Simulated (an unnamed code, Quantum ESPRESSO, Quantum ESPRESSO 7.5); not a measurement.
**Complex bands of TiO2, fluorite type, lattice constant set to 4.588 Å**

Aim: how fast states decay in the gap of TiO2, fluorite type, lattice constant set to 4.588 Å.

Method: plane-wave DFT, PBE, GBRV ultrasoft pseudopotentials (cross-check by the unnamed code with PAW datasets), in Quantum ESPRESSO 7.5.

The structure was built from a prototype and need not be the compound's stable phase.

## (1) Set-up

It takes space group Fm-3m (No. 225, cubic). Conventional cell: a = 4.588 Å, b = 4.588 Å, c = 4.588 Å, α = 90.00°, β = 90.00°, γ = 90.00°. Nearest to Ti lie 8 O at 1.99 Å. Nearest to O lie 4 Ti at 1.99 Å. Farther neighbours and most contacts between anions are not listed.

## (2) SCF with pw.x

pwcond needs a cell whose third axis lies along the current and stands perpendicular to the other two.

Contents of scf.in:

```
&control
  prefix = 'scf'
  outdir = './out'
  pseudo_dir = './pseudo'
  calculation = 'scf'
  tprnfor = .true.
/
&system
  ibrav = 0
  nat = 6
  ntyp = 2
  ecutwfc = 40
  ecutrho = 200
  occupations = 'fixed'
  nbnd = 28
/
&electrons
  conv_thr = 1e-09
  mixing_beta = 0.6
  electron_maxstep = 120
/
ATOMIC_SPECIES
  Ti  47.8670  ti_pbe_v1.4.uspp.F.UPF
  O   15.9990  o_pbe_v1.2.uspp.F.UPF
CELL_PARAMETERS angstrom
  3.24420591208388 0.00000000000000 0.00000000000000
  0.00000000000000 3.24420591208388 0.00000000000000
  0.00000000000000 0.00000000000000 4.58800000000000
ATOMIC_POSITIONS crystal
  Ti  0.000000000000 0.000000000000 0.000000000000
  O   0.500000000000 0.000000000000 0.250000000000
  O   0.000000000000 0.500000000000 0.250000000000
  Ti  0.500000000000 0.500000000000 0.500000000000
  O   0.500000000000 0.000000000000 0.750000000000
  O   0.000000000000 0.500000000000 0.750000000000
K_POINTS automatic
  8 8 6 0 0 0
```

The run is started by

```sh
$ OMP_NUM_THREADS=1 mpirun -n 2 pw.x -nk 2 -in scf.in > scf.out
```

What it wrote:

```text
Program PWSCF v.7.5 starts
[citation notice left out]

     Parallel version (MPI & OpenMP), running on       2 processor cores
     Number of MPI processes:                 2
     Threads/MPI process:                     1

     MPI processes distributed on     1 nodes
[...]
Current dimensions of program PWSCF are:
     Max number of different atomic species (ntypx) = 10
     Max number of k-points (npk) =  40000
     Max angular momentum in pseudopotentials (lmaxx) =  4
     Found identity + ( -0.5000 -0.5000 -0.5000) symmetry
     This is a supercell, fractional translations are disabled
     Message from routine setup:
     using ibrav=0 with symmetry is DISCOURAGED, use correct ibrav instead

     K-points division:     npool     =       2
     Subspace diagonalization in iterative solution of the eigenvalue problem:
     a serial algorithm will be used

     G-vector sticks info
     --------------------
     sticks:   dense  smooth     PW     G-vecs:    dense   smooth      PW
     Sum         593     481    145                15567    11115    1947

     Using Slab Decomposition

     bravais-lattice index     =            0
     lattice parameter (alat)  =       6.1307  a.u.
     unit-cell volume          =     325.8643 (a.u.)^3
     number of atoms/cell      =            6
     number of atomic types    =            2
     number of electrons       =        48.00
     number of Kohn-Sham states=           28
     kinetic-energy cutoff     =      40.0000  Ry
     charge density cutoff     =     200.0000  Ry
     scf convergence threshold =      1.0E-09
     mixing beta               =       0.6000
     number of iterations used =            8  plain     mixing
     Exchange-correlation= SLA  PW   PBE  PBE
                           (   1   4   3   4   0   0   0)

     celldm(1)=   6.130661  celldm(2)=   0.000000  celldm(3)=   0.000000
     celldm(4)=   0.000000  celldm(5)=   0.000000  celldm(6)=   0.000000

     crystal axes: (cart. coord. in units of alat)
               a(1) = (   1.000000   0.000000   0.000000 )
               a(2) = (   0.000000   1.000000   0.000000 )
               a(3) = (   0.000000   0.000000   1.414214 )

     reciprocal axes: (cart. coord. in units 2 pi/alat)
               b(1) = (  1.000000  0.000000  0.000000 )
               b(2) = (  0.000000  1.000000  0.000000 )
               b(3) = (  0.000000  0.000000  0.707107 )

     PseudoPot. # 1 for Ti read from file:
     ./pseudo/ti_pbe_v1.4.uspp.F.UPF
     Pseudo is Ultrasoft + core correction, Zval = 12.0
     Generated by new atomic code, or converted to UPF format
     Using radial grid of  851 points,  6 beta functions with:
                l(1) =   0
                l(2) =   0
                l(3) =   1
                l(4) =   1
                l(5) =   2
                l(6) =   2
     Q(r) pseudized with  6 coefficients,  rinner =    1.000   1.000   1.000
                                                       1.000   1.000

     PseudoPot. # 2 for O  read from file:
     ./pseudo/o_pbe_v1.2.uspp.F.UPF
     Pseudo is Ultrasoft + core correction, Zval =  6.0
     Generated by new atomic code, or converted to UPF format
     Using radial grid of  737 points,  5 beta functions with:
                l(1) =   0
                l(2) =   0
                l(3) =   1
                l(4) =   1
                l(5) =   2
     Q(r) pseudized with  8 coefficients,  rinner =    0.900   0.900   0.900
                                                       0.900   0.900

     atomic species   valence    mass     pseudopotential
     Ti               12.00    47.86700     Ti( 1.00)
     O                 6.00    15.99900     O ( 1.00)

     16 Sym. Ops., with inversion, found

   Cartesian axes

     site n.     atom                  positions (alat units)
         1        Ti     tau(   1) = (   0.0000000   0.0000000   0.0000000  )
         2        O      tau(   2) = (   0.5000000   0.0000000   0.3535534  )
         3        O      tau(   3) = (   0.0000000   0.5000000   0.3535534  )
         4        Ti     tau(   4) = (   0.5000000   0.5000000   0.7071068  )
         5        O      tau(   5) = (   0.5000000   0.0000000   1.0606602  )
         6        O      tau(   6) = (   0.0000000   0.5000000   1.0606602  )

     number of k points=    60
                       cart. coord. in units 2pi/alat
        k(    1) = (   0.0000000   0.0000000   0.0000000), wk =   0.0052083
        k(    2) = (   0.0000000   0.0000000   0.1178511), wk =   0.0104167
        k(    3) = (   0.0000000   0.0000000   0.2357023), wk =   0.0104167
        k(    4) = (   0.0000000   0.0000000  -0.3535534), wk =   0.0052083
        k(    5) = (   0.0000000   0.1250000   0.0000000), wk =   0.0208333
        k(    6) = (   0.0000000   0.1250000   0.1178511), wk =   0.0416667
        k(    7) = (   0.0000000   0.1250000   0.2357023), wk =   0.0416667
        k(    8) = (   0.0000000   0.1250000  -0.3535534), wk =   0.0208333
        k(    9) = (   0.0000000   0.2500000   0.0000000), wk =   0.0208333
        k(   10) = (   0.0000000   0.2500000   0.1178511), wk =   0.0416667
[...]
k(   60) = (  -0.5000000  -0.5000000  -0.3535534), wk =   0.0052083

     Dense  grid:    15567 G-vectors     FFT dimensions: (  27,  27,  40)

     Smooth grid:    11115 G-vectors     FFT dimensions: (  25,  25,  36)

     Estimated max dynamical RAM per process >      54.90 MB

     Estimated total dynamical RAM >     106.01 MB

     Check: negative core charge=   -0.000008

     Initial potential from superposition of free atoms

     starting charge      45.9999, renormalised to      48.0000

     negative rho (up, down):  2.523E-03 0.000E+00
     Starting wfcs are   36 randomized atomic wfcs

     total cpu time spent up to now is        1.7 secs

     per-process dynamical memory:    37.9 Mb

     Self-consistent Calculation

     iteration #  1     ecut=    40.00 Ry     beta= 0.60
     Davidson diagonalization with overlap
     ethr =  1.00E-02,  avg # of iterations =  2.1

     negative rho (up, down):  3.944E-03 0.000E+00

     total cpu time spent up to now is        3.0 secs

     total energy              =    -367.51943738 Ry
     estimated scf accuracy    <       1.41900928 Ry

     iteration #  2     ecut=    40.00 Ry     beta= 0.60
[...]
negative rho (up, down):  2.205E-03 0.000E+00

[...]
total energy              =    -365.96021065 Ry
     estimated scf accuracy    <      13.73370949 Ry

     iteration #  3     ecut=    40.00 Ry     beta= 0.60
[...]
negative rho (up, down):  2.236E-03 0.000E+00

[...]
total energy              =    -368.25383555 Ry
     estimated scf accuracy    <       0.27831338 Ry

     iteration #  4     ecut=    40.00 Ry     beta= 0.60
[...]
negative rho (up, down):  2.299E-03 0.000E+00

[...]
total energy              =    -368.21792132 Ry
     estimated scf accuracy    <       0.14466132 Ry

     iteration #  5     ecut=    40.00 Ry     beta= 0.60
[...]
negative rho (up, down):  2.393E-03 0.000E+00

[...]
total energy              =    -368.23471135 Ry
     estimated scf accuracy    <       0.00594633 Ry

     iteration #  6     ecut=    40.00 Ry     beta= 0.60
[...]
negative rho (up, down):  2.395E-03 0.000E+00

[...]
total energy              =    -368.23984469 Ry
     estimated scf accuracy    <       0.00390360 Ry

     iteration #  7     ecut=    40.00 Ry     beta= 0.60
[...]
negative rho (up, down):  2.407E-03 0.000E+00

[...]
total energy              =    -368.23866307 Ry
     estimated scf accuracy    <       0.00283987 Ry

     iteration #  8     ecut=    40.00 Ry     beta= 0.60
[...]
negative rho (up, down):  2.399E-03 0.000E+00

[...]
total energy              =    -368.24126449 Ry
     estimated scf accuracy    <       0.00060681 Ry

     iteration #  9     ecut=    40.00 Ry     beta= 0.60
[...]
negative rho (up, down):  2.402E-03 0.000E+00

[...]
total energy              =    -368.24124942 Ry
     estimated scf accuracy    <       0.00016425 Ry

     iteration # 10     ecut=    40.00 Ry     beta= 0.60
[...]
negative rho (up, down):  2.403E-03 0.000E+00

[...]
total energy              =    -368.24127921 Ry
     estimated scf accuracy    <       0.00000141 Ry

     iteration # 11     ecut=    40.00 Ry     beta= 0.60
[...]
negative rho (up, down):  2.403E-03 0.000E+00

[...]
total energy              =    -368.24127976 Ry
     estimated scf accuracy    <       0.00000051 Ry

     iteration # 12     ecut=    40.00 Ry     beta= 0.60
[...]
negative rho (up, down):  2.403E-03 0.000E+00

[...]
total energy              =    -368.24127989 Ry
     estimated scf accuracy    <       0.00000004 Ry

     iteration # 13     ecut=    40.00 Ry     beta= 0.60
[...]
negative rho (up, down):  2.403E-03 0.000E+00

[...]
total energy              =    -368.24127989 Ry
     estimated scf accuracy    <       0.00000003 Ry

     iteration # 14     ecut=    40.00 Ry     beta= 0.60
[...]
negative rho (up, down):  2.403E-03 0.000E+00

[...]
End of self-consistent calculation

          k = 0.0000 0.0000 0.0000 (  1417 PWs)   bands (ev):

   -42.7227 -42.6590 -19.3101 -18.9590 -18.9590 -18.8215 -18.8215 -18.8215
    -5.9703  -3.3339  -3.3110  -1.2581   6.4661   7.7154   7.7154   7.7155
     9.5382   9.5382  12.3086  12.3086  13.7455  13.7455  13.7455  14.7368
    15.9749  15.9750  16.8885  16.8948

          k = 0.0000 0.0000 0.1179 (  1393 PWs)   bands (ev):

   -42.7184 -42.6633 -19.2801 -18.9499 -18.9499 -18.8573 -18.8307 -18.8307
    -5.8225  -3.5572  -3.2066  -1.4481   6.8612   7.7858   7.7858   8.1195
     9.3026   9.3026  12.5770  12.5770  12.8701  13.7571  13.7571  13.9841
    16.0315  16.3984  16.8274  16.9525

          k = 0.0000 0.0000 0.2357 (  1386 PWs)   bands (ev):

   -42.7068 -42.6749 -19.1964 -18.9526 -18.9248 -18.9248 -18.8560 -18.8560
    -5.4051  -4.1163  -2.9051  -1.9103   7.9358   7.9990   7.9990   8.8215
     8.8215   9.2079  11.2079  12.4271  13.1091  13.1091  13.7339  13.7339
    16.1894  16.6481  16.8955  17.0799

          k = 0.0000 0.0000-0.3536 (  1362 PWs)   bands (ev):

   -42.6909 -42.6908 -19.0774 -19.0773 -18.8905 -18.8905 -18.8903 -18.8903
    -4.7940  -4.7940  -2.4455  -2.4455   8.3533   8.3533   8.3533   8.3533
     9.4633   9.4633  10.7292  10.7292  13.5417  13.5417  13.5417  13.5417
    16.4133  16.4136  17.1110  17.1112

          k = 0.0000 0.1250 0.0000 (  1399 PWs)   bands (ev):

   -42.7179 -42.6591 -19.2845 -18.9931 -18.9519 -18.8678 -18.8323 -18.8247
    -5.8057  -3.3317  -3.3199  -1.4698   6.6447   7.7886   7.8519   8.1093
     9.4063   9.5893  12.0756  12.3784  13.2080  13.2684  13.7605  14.6358
    16.1448  16.3872  16.9420  16.9729

          k = 0.0000 0.1250 0.1179 (  1393 PWs)   bands (ev):

   -42.7140 -42.6630 -19.2615 -18.9796 -18.9434 -18.9105 -18.8333 -18.8307
    -5.6675  -3.5458  -3.2180  -1.6356   7.0187   7.9121   7.9356   8.3941
     9.2528   9.3460  12.3581  12.5597  12.9374  13.2614  13.3044  13.9324
    16.3870  16.5211  16.8485  17.0338

[...]
highest occupied, lowest unoccupied level (ev):    14.7369   15.9749

!    total energy              =    -368.24127989 Ry
     estimated scf accuracy    <          5.1E-11 Ry

     The total energy is the sum of the following terms:
     one-electron contribution =     -69.19835015 Ry
     hartree contribution      =      66.83924410 Ry
     xc contribution           =     -66.05771669 Ry
     ewald contribution        =    -299.82445715 Ry

     convergence has been achieved in  14 iterations

     negative rho (up, down):  2.403E-03 0.000E+00

     Forces acting on atoms (cartesian axes, Ry/au):

     atom    1 type  1   force =     0.00000000    0.00000000    0.00000000
     atom    2 type  2   force =     0.00000000    0.00000000    0.00000789
     atom    3 type  2   force =     0.00000000    0.00000000    0.00000789
     atom    4 type  1   force =     0.00000000    0.00000000    0.00000000
     atom    5 type  2   force =     0.00000000    0.00000000   -0.00000789
     atom    6 type  2   force =     0.00000000    0.00000000   -0.00000789

     Total force =     0.000016     Total SCF correction =     0.000008
     SCF correction compared to forces is large: reduce conv_thr to get better values

[...]
=------------------------------------------------------------------------------=
   JOB DONE.
=------------------------------------------------------------------------------=
```

The job ended after 22 s (2 MPI ranks of AMD EPYC 7R43, shared host; peak memory 0.21 GiB).

Read from the output:

```
free energy                          : -5010.1778 eV
valence top, on the run's zero       : 14.74 eV
conduction bottom, on the run's zero : 15.97 eV
gap by band count                    : 1.238 eV
```

The run needed 14 iterations to bring the estimated error under 1e-09 Ry.

(Continued in part 2 of 3.)

[Logs are printed without paths, hosts, clocks, repeated set-up lines and the standing remarks that a program may print on its own settings, such as how far it seeks lower states.]

[Hosts, paths, dates, database ids (printed as entryN), source tags and the programs' standing remarks are cut or masked in the printed files.]

[Maps of the electrostatic potential energy from the unnamed code leave out the sawtooth potential of an applied field or a dipole correction, so their vacuum need not be flat; planar profiles and work functions include it.]
